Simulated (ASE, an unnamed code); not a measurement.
# A ladder of settings on C(100)/TiO2(101) interface (120 atoms), part 2 of 3

One fixed geometry of C(100)/TiO2(101) interface (120 atoms) is solved on a ladder of settings. A setting counts as converged where the r.m.s. difference of forces stays under 1 % of the r.m.s. force.

unnamed code; Kohn-Sham DFT, PBE, PAW (set soft_2), plane waves.

The cell: 72 C, 16 Ti and 32 O. The host structure and its lattice constant were typed by rule, without a check against the phase diagram. The main run has no spin polarisation.

So far. Step 3 (K-mesh 2×3×1): Forces differ from the reference by 34 meV/Å r.m.s., 2.6 % of their size, over a tolerance of 1 %; the energy by -6.5 meV/atom. It took 2.6 min and 23 cycles; the reference's time can't be set against it, since the two runs asked for unlike analyses. This is the tighter run, so the reference isn't converged in this setting (nor is this run shown to be).

### 4. Isolated slab (cell lengthened by the program)

Periodic images along the normal couple through the vacuum; this run cuts them off.

The input, input.yaml:

```yaml
crystal:
  lattice:
    - [10.2393, 0.0, 0.0]
    - [0.0, 7.57, 0.0]
    - [0.0, 0.0, 23.58071]
  atoms:
    [... the 120 atom lines of step 2 ...]
  periodic: [true, true, false]
kpoints:
  mp_grid: { grid: [1, 2, 1] }
hamiltonian:
  xc: pbe
scf:
  occupations: { method: fermi_dirac, width: 0.05 }
output:
  forces: true
  populations: intrinsic
  dos:
    method: { smearing: { sigma: 0.15 } }
    de: 0.1
    projected:
      site_lists:
        C: [0, 1, 2, 3, 4, 5, 6, 7, 8, 9, 10, 11, 12, 13, 14, 15, 16, 17, 18, 19, 20, 21, 22, 23, 24, 25, 26, 27, 28, 29, 30, 31, 32, 33, 34, 35, 36, 37, 38, 39, 40, 41, 42, 43, 44, 45, 46, 47, 48, 49, 50, 51, 52, 53, 54, 55, 56, 57, 58, 59, 60, 61, 62, 63, 64, 65, 66, 67, 68, 69, 70, 71]
        O: [O]
        Ti: [Ti]
        TiO2: [72, 73, 74, 75, 76, 77, 78, 79, 80, 81, 82, 83, 84, 85, 86, 87, 88, 89, 90, 91, 92, 93, 94, 95, 96, 97, 98, 99, 100, 101, 102, 103, 104, 105, 106, 107, 108, 109, 110, 111, 112, 113, 114, 115, 116, 117, 118, 119]
  eigenvalues: true
  write_density: true
  write_potential: true
  volumetric_format: npy
```

Command:

```
$ dft run input.yaml --threads 4 --pin off --max-ram 8192MiB --backend cpu --events-out ev --progress --plain --runs-dir out
```

Numbers of over 12 decimals in the logs are rounded to 6 here.

The log of the run:

```text
Warning: crystal.periodic: the lattice vector that does not repeat stood 0.000° off the slab's normal, 23.581 Å along it as the deck builds it. The run solves the slab on a vector along the normal, 47.027 Å long, with every atom where it was (on the deck's vector they left 11.97 Å outside them, and the widest stretch free of ions among them is 1.22 Å). [...]
crystal.periodic: the lattice vector that does not repeat stood 0.000° off the slab's normal, 23.581 Å along it as the deck builds it. The run solves the slab on a vector along the normal, 47.027 Å long, with every atom where it was (on the deck's vector they left 11.97 Å outside them, [...]
[...]
Crystal: 120 atoms, lattice volume = 3645.170 Å³
Basis set: ecut = 420 eV, 71331 PW (Γ), exchange–correlation on 144×108×640 points (8 copies of the dense FFT grid, shifted against one another)
Bands: 456, of which v1, the nominal top of the filled ones, is band 336 counted from 1 (335 counted from 0)
Symmetry: 1 space group operations
[...]
k-points: 2
[...]
SCF iter   1: F=—  HF=-76185.729935 eV  |F-HF|=—  |Δ(HF+E_count)|=         —  Δρ=1.02e-2  dr2=4.19e1  ethr=1.77e-3  ⟨swp⟩=10.0  Hψ=8892  notcnv=0  defer=145
[...]
SCF iter  21: F=—  HF=-76184.385394 eV  |F-HF|=—  |Δ(HF+E_count)|=   1.27e-6  Δρ=2.49e-6  dr2=2.41e-7  ethr=9.94e-11  ⟨swp⟩=3.0  Hψ=2289  notcnv=0  defer=152
SCF iter  22: F=-76184.385395 eV  HF=-76184.385395 eV  |F-HF|=8.61e-7  |Δ(HF+E_count)|=   9.33e-7  Δρ=1.31e-6  dr2=9.27e-8  ethr=1.49e-11  ⟨swp⟩=104.5  Hψ=13972  notcnv=0
SCF 1 converged in 22 iterations: F = -76184.385395 eV  dr2 = 9.27e-8
[...]
SCF converged after 22 iterations
the last check of whether an eigenvalue changes by more than its tolerance under the output density was not made (no_room)
Free energy (F): -76184.385395 eV
[...]
Internal energy: -76184.228927 eV  (E = F + TS)
E sigma→0 (E₀):  -76184.307161 eV
Entropy (-TS):   -0.156468 eV (-1.304 meV/atom)
Fermi energy:    -6.138333 eV
[...]
Σ components = -76184.385395   (vs F -76184.385395, Δ=0.00e0)
--- Forces (eV/Å), atoms counted from 1 ---
  atom   1  C      0.80290466    -0.05058502     1.83356790
  atom   2  C     -0.95195146     0.62959774    -1.45114933
  atom   3  C     -0.11669774    -0.77887310     1.54821204
  atom   4  C     -0.49967626    -0.45639415    -0.76658282
[...]
atom 120  O     -1.29500608    -0.12373516     1.20286309
  max |Σ_I F_I| component: 2.66e-5 eV/Å
--- Band table (eV) ---
[...]
° read free of the cell's end (the report's vacuum.weakly_bound_levels)
  °? not known for the slab's own: over its row's bound_up_to_ev there, or no deeper under its free states than its continued_xc_part_ev in size
--- intrinsic populations: 120 sites ---
  site symbol       q [e]
     0      C      4.0192
     1      C      3.9940
     2      C      3.9809
[...]
119      O      6.6196
  spilling = 0.000000 (of n_electrons = 672.000000)
```

It took 2.4 min on 4 threads of Intel Xeon 6975P-C (Granite Rapids), shared host; peak memory 7 GiB; 9.1 min of CPU time.

The program notes that it cut back its work space to fit the memory limit and it set the height of the cell itself.

Forces differ from the reference by 34 meV/Å r.m.s., 2.6 % of their size; the energy by +1.1 meV/atom. It took 2.4 min and 22 cycles; the reference's time can't be set against it, since the two runs asked for unlike analyses.

The run gave:

```
free energy                             : -76184.3854 eV
free energy per atom                    : -634.8699 eV/atom
SCF cycles                              : 22
r.m.s. force component                  : 1.311 eV/Å
longest force                           : 5.13 eV/Å
Fermi energy                            : -6.138 eV
levels partly filled by over 2 per cent : 6
potential 4.5 Å over the upper face     : 4.832 eV
potential 4.5 Å under the lower face    : 7.444 eV
```

Length of the force by element and coordination:

```csv
element,coordination,atoms,mean length of the force (eV/Å),spread,least,most
C,all,72,2.23,0.836,0.715,5.13
C,2,17,2.52,0.587,1.74,3.79
C,3,4,1.72,0.242,1.31,1.93
C,4,51,2.18,0.904,0.715,5.13
O,all,32,1.57,0.951,0.581,4.45
O,2,5,2.38,0.774,1.74,3.89
O,3,27,1.42,0.903,0.581,4.45
Ti,all,16,2.28,1.07,0.648,4.36
Ti,5,4,3.91,0.314,3.49,4.36
Ti,6,9,1.83,0.526,1.12,2.55
Ti,7,3,1.46,0.589,0.648,2.03
```

Intrinsic-atomic-orbital charges by element and coordination:

```csv
element,coordination,atoms,mean charge (e),spread,least,most
C,all,72,-0.0144,0.0709,-0.301,0.0971
C,2,17,-0.0535,0.0449,-0.162,0.002
C,3,4,-0.255,0.0397,-0.301,-0.198
C,4,51,0.0174,0.0156,-0.0054,0.0971
O,all,32,-0.630,0.0829,-0.704,-0.416
O,2,5,-0.628,0.101,-0.693,-0.427
O,3,27,-0.630,0.0791,-0.704,-0.416
Ti,all,16,1.32,0.0331,1.28,1.39
Ti,5,4,1.38,0.0079,1.37,1.39
Ti,6,9,1.31,0.0083,1.30,1.32
Ti,7,3,1.29,0.005,1.28,1.29
```

By region:

```csv
region,atoms,mean length of the force (eV/Å),net charge (e)
C,72,2.23,-1.04
TiO2,48,1.81,1.04
```

Density of states as counts of states in windows of 1 eV (from the Fermi level), total and the larger projections:

```csv
from (eV),to (eV),total,TiO2,C p,O p,Ti d,C s
-18,-17,14.4,7.0,2.9,0.0,0.4,4.4
-17,-16,16.7,2.3,5.4,0.0,0.1,8.8
-16,-15,9.1,0.1,3.8,0.0,0.0,5.2
-15,-14,7.4,0.1,2.9,0.0,0.0,4.4
-14,-13,11.7,0.4,5.1,0.2,0.0,6.2
-13,-12,12.9,0.3,6.9,0.1,0.0,5.7
-12,-11,10.1,0.4,6.3,0.3,0.0,3.3
-11,-10,21.3,1.3,12.7,0.9,0.1,7.3
-10,-9,12.0,0.8,7.6,0.6,0.1,3.6
-9,-8,16.1,2.0,11.4,1.6,0.2,2.7
-8,-7,28.0,3.6,21.1,2.9,0.6,3.1
-7,-6,48.4,31.1,15.4,22.4,7.1,1.8
-6,-5,67.9,38.2,26.1,28.4,8.9,3.2
-5,-4,59.3,39.5,18.0,31.2,7.1,1.4
-4,-3,48.1,33.7,13.5,29.0,3.8,0.6
-3,-2,40.1,31.4,8.2,28.4,2.5,0.2
-2,-1,28.2,5.4,20.2,4.4,0.8,2.3
-1,0,26.6,3.2,19.8,1.5,1.5,3.2
0,1,35.6,20.4,12.2,2.5,17.4,2.6
1,2,62.2,54.3,6.1,7.5,45.5,0.9
2,3,42.8,28.0,12.5,6.8,20.2,1.2
3,4,26.3,20.3,4.4,3.9,14.3,0.7
4,5,33.7,24.7,5.5,6.9,15.7,1.0
```

Between -26 and -18 eV lie 66 more states.

The stored curve holds about 545 of the 672 electrons; the rest, give or take the few that broadening carries across the Fermi level, lie in deeper levels below its range.

The levels nearest the highest filled one (over half full), pooled over k-points and spins:

```csv
level less the highest filled one (eV),occupation
-0.237,1.99
-0.184,1.98
-0.109,1.9
-0.0746,1.81
-0.0415,1.67
0,1.37
0.0691,0.707
0.0927,0.508
0.242,0.034
0.268,0.02
0.308,0.009
0.325,0.007
```

Planar average of the electrostatic potential energy along the normal, with the Fermi level as zero, after a running mean with a triangular window 4 Å wide at its base:

```csv
height (Å),potential energy (eV)
0.0,7.44
1.3,7.44
2.6,7.43
4.0,6.62
5.3,0.19
6.8,-9.15
8.1,-11.28
9.4,-10.55
10.7,-6.55
12.1,-5.93
13.4,-5.92
14.7,-3.09
16.0,-5.96
17.3,-3.62
18.8,3.21
20.1,4.79
21.5,4.83
22.8,4.83
24.1,4.83
25.4,4.83
26.7,4.83
28.1,4.83
29.5,4.83
30.9,4.83
32.2,4.83
33.5,4.89
34.8,5.65
36.2,6.96
37.5,7.43
38.8,7.44
40.1,7.44
41.6,7.44
42.9,7.44
44.2,7.44
45.6,7.44
46.9,7.44
```

### 5. Cutoff 500 eV

A higher cutoff tests whether the basis of the reference is converged. It goes from 420 to 500 eV.

Edit input.yaml of step 4 so:

```diff
@@ -7,3 +7,2 @@
     [... the 120 atom lines of step 2 ...]
-  periodic: [true, true, false]
 kpoints:
@@ -16,5 +15,5 @@
   forces: true
-  populations: intrinsic
+  populations: true
   dos:
-    method: { smearing: { sigma: 0.15 } }
+    method: { smearing: { sigma: 0.08 } }
     de: 0.1
@@ -27,4 +26,3 @@
   eigenvalues: true
-  write_density: true
-  write_potential: true
-  volumetric_format: npy
+basis:
+  ecutwfc: "500 eV"
```

The log of the run:

```text
[...]
Crystal: 120 atoms, lattice volume = 1827.776 Å³
Basis set: ecut = 500 eV, 46423 PW (Γ), exchange–correlation on 150×120×360 points (8 copies of the dense FFT grid, shifted against one another)
Bands: 456, of which v1, the nominal top of the filled ones, is band 336 counted from 1 (335 counted from 0)
Symmetry: 1 space group operations
[...]
k-points: 2
[...]
SCF iter   1: F=—  HF=-76187.111144 eV  |F-HF|=—  |Δ(HF+E_count)|=         —  Δρ=1.77e-2  dr2=4.98e1  ethr=1.77e-3  ⟨swp⟩=7.0  Hψ=3958  notcnv=0  defer=159
[...]
SCF iter  20: F=—  HF=-76184.928323 eV  |F-HF|=—  |Δ(HF+E_count)|=   9.49e-8  Δρ=2.31e-6  dr2=1.45e-7  ethr=4.33e-11  ⟨swp⟩=2.0  Hψ=1181  notcnv=0  defer=153
SCF iter  21: F=-76184.928324 eV  HF=-76184.928324 eV  |F-HF|=2.82e-8  |Δ(HF+E_count)|=   5.21e-8  Δρ=1.80e-6  dr2=8.70e-8  ethr=1.49e-11  ⟨swp⟩=21.0  Hψ=5317  notcnv=0
SCF 1 converged in 21 iterations: F = -76184.928324 eV  dr2 = 8.70e-8
[...]
SCF converged after 21 iterations
Free energy (F): -76184.928324 eV
[...]
Internal energy: -76184.773016 eV  (E = F + TS)
E sigma→0 (E₀):  -76184.850670 eV
Entropy (-TS):   -0.155308 eV (-1.294 meV/atom)
Fermi energy:    2.846743 eV
[...]
Σ components = -76184.928324   (vs F -76184.928324, Δ=0.00e0)
--- Forces (eV/Å), atoms counted from 1 ---
  atom   1  C      0.80562409    -0.05167492     1.81200830
  atom   2  C     -0.95748717     0.62447486    -1.43364491
  atom   3  C     -0.11380850    -0.77913655     1.55218345
  atom   4  C     -0.50195430    -0.45803908    -0.76647857
[...]
atom 120  O     -1.28426618    -0.12230493     1.09977624
  max |Σ_I F_I| component: 5.04e-5 eV/Å
--- Band table (eV) ---
[...]
--- Löwdin populations: 120 sites ---
  site symbol       q [e]
     0      C      3.9953
     1      C      3.9658
     2      C      3.9621
[...]
119      O      6.5892
  spilling = 0.004486 (of n_electrons = 672.000000)
```

Run time: 69 s. Hardware: 4 threads; peak memory 6.4 GiB; 4.4 min of CPU time.

Forces differ from the reference by 0.85 meV/Å r.m.s., 0.065 % of their size, well within a tolerance of 1 %; the energy by -3.4 meV/atom.

### 6. Functional r2SCAN (500 eV)

The meta-GGA r2SCAN uses the kinetic energy density as well as the density and its gradient. Besides, the cutoff goes from 420 to 500 eV.

This step: Kohn-Sham DFT, r2SCAN, PAW (set soft_2), plane waves (unnamed code).

Edit input.yaml of step 5 so:

```diff
@@ -10,3 +10,3 @@
 hamiltonian:
-  xc: pbe
+  xc: r2scan
 scf:
@@ -17,3 +17,3 @@
   dos:
-    method: { smearing: { sigma: 0.08 } }
+    method: { smearing: { sigma: 0.15 } }
     de: 0.1
@@ -26,3 +26 @@
   eigenvalues: true
-basis:
-  ecutwfc: "500 eV"
```

The log of the run:

```text
[...]
Crystal: 120 atoms, lattice volume = 1827.776 Å³
Basis set: ecut = 500 eV, 46423 PW (Γ), exchange–correlation on 300×240×720 points (64 copies of the dense FFT grid, shifted against one another)
Bands: 456, of which v1, the nominal top of the filled ones, is band 336 counted from 1 (335 counted from 0)
Symmetry: 1 space group operations
[...]
k-points: 2
[...]
SCF iter   1: F=—  HF=-76353.946798 eV  |F-HF|=—  |Δ(HF+E_count)|=         —  Δρ=2.32e-2  dr2=4.80e1  dr2_τ=1.30e1  ethr=1.77e-3  ⟨swp⟩=7.0  Hψ=3694  notcnv=0  defer=165
[...]
SCF iter  21: F=—  HF=-76353.529125 eV  |F-HF|=—  |Δ(HF+E_count)|=   1.47e-7  Δρ=2.89e-6  dr2=1.82e-7  dr2_τ=6.24e-9  ethr=1.15e-10  ⟨swp⟩=3.0  Hψ=1224  notcnv=0  defer=158
SCF iter  22: F=-76353.529125 eV  HF=-76353.529125 eV  |F-HF|=1.09e-8  |Δ(HF+E_count)|=   1.04e-7  Δρ=1.99e-6  dr2=9.15e-8  dr2_τ=5.90e-9  ethr=1.49e-11  ⟨swp⟩=90.0  Hψ=6242  notcnv=0
SCF 1 converged in 22 iterations: F = -76353.529125 eV  dr2 = 9.15e-8
[...]
SCF converged after 22 iterations
Free energy (F): -76353.529125 eV
[...]
Internal energy: -76353.402048 eV  (E = F + TS)
E sigma→0 (E₀):  -76353.465587 eV
Entropy (-TS):   -0.127076 eV (-1.059 meV/atom)
Fermi energy:    2.735012 eV
[...]
Σ components = -76353.529125   (vs F -76353.529125, Δ=0.00e0)
--- Forces (eV/Å), atoms counted from 1 ---
  atom   1  C      0.80497089    -0.03460889     1.90212611
  atom   2  C     -0.95508995     0.62635555    -1.36330665
  atom   3  C     -0.10199726    -0.77489656     1.61406959
  atom   4  C     -0.47496747    -0.49421248    -0.80459705
[...]
atom 120  O     -1.24031269    -0.12134376     1.17124529
  max |Σ_I F_I| component: 2.51e-4 eV/Å
--- Band table (eV) ---
[...]
--- Löwdin populations: 120 sites ---
  site symbol       q [e]
     0      C      3.9943
     1      C      3.9647
     2      C      3.9605
[...]
119      O      6.6342
  spilling = 0.004657 (of n_electrons = 672.000000)
```

Wall time 1.9 min (4 threads); peak memory 7.6 GiB.

Forces differ from the reference by 100 meV/Å r.m.s., 7.6 % of their size. It took 1.9 min and 22 cycles; the reference's time can't be set against it, since the two runs asked for unlike analyses.

### 7. Γ point alone

Dropping to Γ tests how far the cell itself samples the zone.

This step: Kohn-Sham DFT, PBE, PAW (set soft_2), plane waves (unnamed code).

Edit input.yaml of step 6 so:

```diff
@@ -8,5 +8,5 @@
 kpoints:
-  mp_grid: { grid: [1, 2, 1] }
+  mp_grid: { grid: [1, 1, 1] }
 hamiltonian:
-  xc: r2scan
+  xc: pbe
 scf:
@@ -17,3 +17,3 @@
   dos:
-    method: { smearing: { sigma: 0.15 } }
+    method: { smearing: { sigma: 0.08 } }
     de: 0.1
```

The log of the run:

```text
[...]
Crystal: 120 atoms, lattice volume = 1827.776 Å³
Basis set: ecut = 420 eV, 35757 PW (Γ), exchange–correlation on 144×108×320 points (8 copies of the dense FFT grid, shifted against one another)
Bands: 456, of which v1, the nominal top of the filled ones, is band 336 counted from 1 (335 counted from 0)
Symmetry: 1 space group operations
[...]
k-points: 1
[...]
SCF iter   1: F=—  HF=-76183.228889 eV  |F-HF|=—  |Δ(HF+E_count)|=         —  Δρ=1.42e-2  dr2=1.99e1  ethr=1.77e-3  ⟨swp⟩=7.0  Hψ=2002  notcnv=0  defer=79
[...]
SCF iter  22: F=-76181.858612 eV  HF=-76181.858612 eV  |F-HF|=2.59e-9  |Δ(HF+E_count)|=   2.82e-8  Δρ=1.41e-6  dr2=6.49e-8  ethr=1.49e-11  ⟨swp⟩=17.0  Hψ=2693  notcnv=0
SCF 1 converged in 22 iterations: F = -76181.858612 eV  dr2 = 6.49e-8
[...]
SCF converged after 22 iterations
Free energy (F): -76181.858612 eV
[...]
Internal energy: -76181.675778 eV  (E = F + TS)
E sigma→0 (E₀):  -76181.767195 eV
Entropy (-TS):   -0.182835 eV (-1.524 meV/atom)
Fermi energy:    2.879029 eV
[...]
--- Forces (eV/Å), atoms counted from 1 ---
  atom   1  C      0.82230945    -0.06660781     1.91159619
  atom   2  C     -0.94212700     0.61959362    -1.26405388
  atom   3  C     -0.03466949    -0.84424508     1.17469052
  atom   4  C     -0.69351091    -0.31536224    -0.55079723
  atom   5  C     -0.26059598    -0.19050852     1.77172241
  atom   6  C     -0.06155092     0.03683994    -3.64939100
  atom   7  C      0.54113231    -0.20313565     1.62553912
  atom   8  C      1.26574470     0.70843303    -1.82070740
  atom   9  C     -1.03901467    -0.83265954    -1.45838624
  atom  10  C      0.98939709     1.46430487    -0.07197529
  atom  11  C      0.15571181    -0.98368872     3.01275959
  atom  12  C     -1.25487623     0.79619670    -1.33354804
  atom  13  C     -0.22094430    -0.03522573     2.49210405
  atom  14  C     -0.77483769     1.40696153    -2.19439533
[...]
atom 119  O     -1.50718678     0.11744848     0.01081669
  atom 120  O     -1.37481438    -0.12277046     1.05805148
  max |Σ_I F_I| component: 1.99e-5 eV/Å
--- Band table (eV) ---
[...]
--- Löwdin populations: 120 sites ---
  site symbol       q [e]
     0      C      3.9832
     1      C      3.9669
     2      C      3.9684
[...]
119      O      6.5890
  spilling = 0.004385 (of n_electrons = 672.000000)
```

Run time: 23 s. Hardware: 4 threads; peak memory 2.7 GiB.

Forces differ from the reference by 194 meV/Å r.m.s., 15 % of their size, far over a tolerance of 1 %; the energy by +22 meV/atom. The setting is coarser than the default on purpose.

### 8. Functional RPBE

This functional strengthens the gradient correction of exchange, which tends to weaken binding against PBE.

This step: Kohn-Sham DFT, RPBE, PAW (set soft_2), plane waves (unnamed code).

Edit input.yaml of step 7 so:

```diff
@@ -8,5 +8,5 @@
 kpoints:
-  mp_grid: { grid: [1, 1, 1] }
+  mp_grid: { grid: [1, 2, 1] }
 hamiltonian:
-  xc: pbe
+  xc: rpbe
 scf:
@@ -15,5 +15,5 @@
   forces: true
-  populations: true
+  populations: intrinsic
   dos:
-    method: { smearing: { sigma: 0.08 } }
+    method: { smearing: { sigma: 0.15 } }
     de: 0.1
```

The log of the run:

```text
[...]
Crystal: 120 atoms, lattice volume = 1827.776 Å³
Basis set: ecut = 420 eV, 35757 PW (Γ), exchange–correlation on 144×108×320 points (8 copies of the dense FFT grid, shifted against one another)
Bands: 456, of which v1, the nominal top of the filled ones, is band 336 counted from 1 (335 counted from 0)
Symmetry: 1 space group operations
[...]
k-points: 2
[...]
SCF iter   1: F=—  HF=-76404.207956 eV  |F-HF|=—  |Δ(HF+E_count)|=         —  Δρ=1.81e-2  dr2=5.19e1  ethr=1.77e-3  ⟨swp⟩=7.0  Hψ=3890  notcnv=0  defer=166
[...]
SCF iter  20: F=—  HF=-76401.907724 eV  |F-HF|=—  |Δ(HF+E_count)|=   2.60e-7  Δρ=2.78e-6  dr2=2.02e-7  ethr=1.09e-10  ⟨swp⟩=2.5  Hψ=1232  notcnv=0  defer=153
SCF iter  21: F=-76401.907724 eV  HF=-76401.907724 eV  |F-HF|=5.55e-8  |Δ(HF+E_count)|=   1.21e-7  Δρ=1.58e-6  dr2=7.35e-8  ethr=1.49e-11  ⟨swp⟩=20.5  Hψ=5177  notcnv=0
SCF 1 converged in 21 iterations: F = -76401.907724 eV  dr2 = 7.35e-8
[...]
SCF converged after 21 iterations
Free energy (F): -76401.907724 eV
[...]
Internal energy: -76401.753866 eV  (E = F + TS)
E sigma→0 (E₀):  -76401.830795 eV
Entropy (-TS):   -0.153859 eV (-1.282 meV/atom)
Fermi energy:    2.987187 eV
[...]
Σ components = -76401.907724   (vs F -76401.907724, Δ=0.00e0)
--- Forces (eV/Å), atoms counted from 1 ---
  atom   1  C      0.82078442    -0.04486812     1.58184575
  atom   2  C     -0.97273415     0.61399478    -1.43313593
  atom   3  C     -0.11355288    -0.79804839     1.56571424
  atom   4  C     -0.51007330    -0.45816390    -0.76490223
[...]
atom 120  O     -1.35506256    -0.12180565     1.09405802
  max |Σ_I F_I| component: 5.69e-5 eV/Å
--- Band table (eV) ---
[...]
--- intrinsic populations: 120 sites ---
  site symbol       q [e]
     0      C      4.0272
     1      C      3.9941
     2      C      3.9809
[...]
119      O      6.6288
  spilling = 0.000000 (of n_electrons = 672.000000)
```

The job ended after 53 s (4 threads; peak memory 5 GiB).

Forces differ from the reference by 65 meV/Å r.m.s., 4.9 % of their size.

[end of part 2 of 3]

[Logs are printed without paths, hosts, clocks, repeated set-up lines and the standing remarks that a program may print on its own settings, such as how far it seeks lower states.]

[Hosts, paths, dates, database ids (printed as entryN), source tags and the programs' standing remarks are cut or masked in the printed files.]
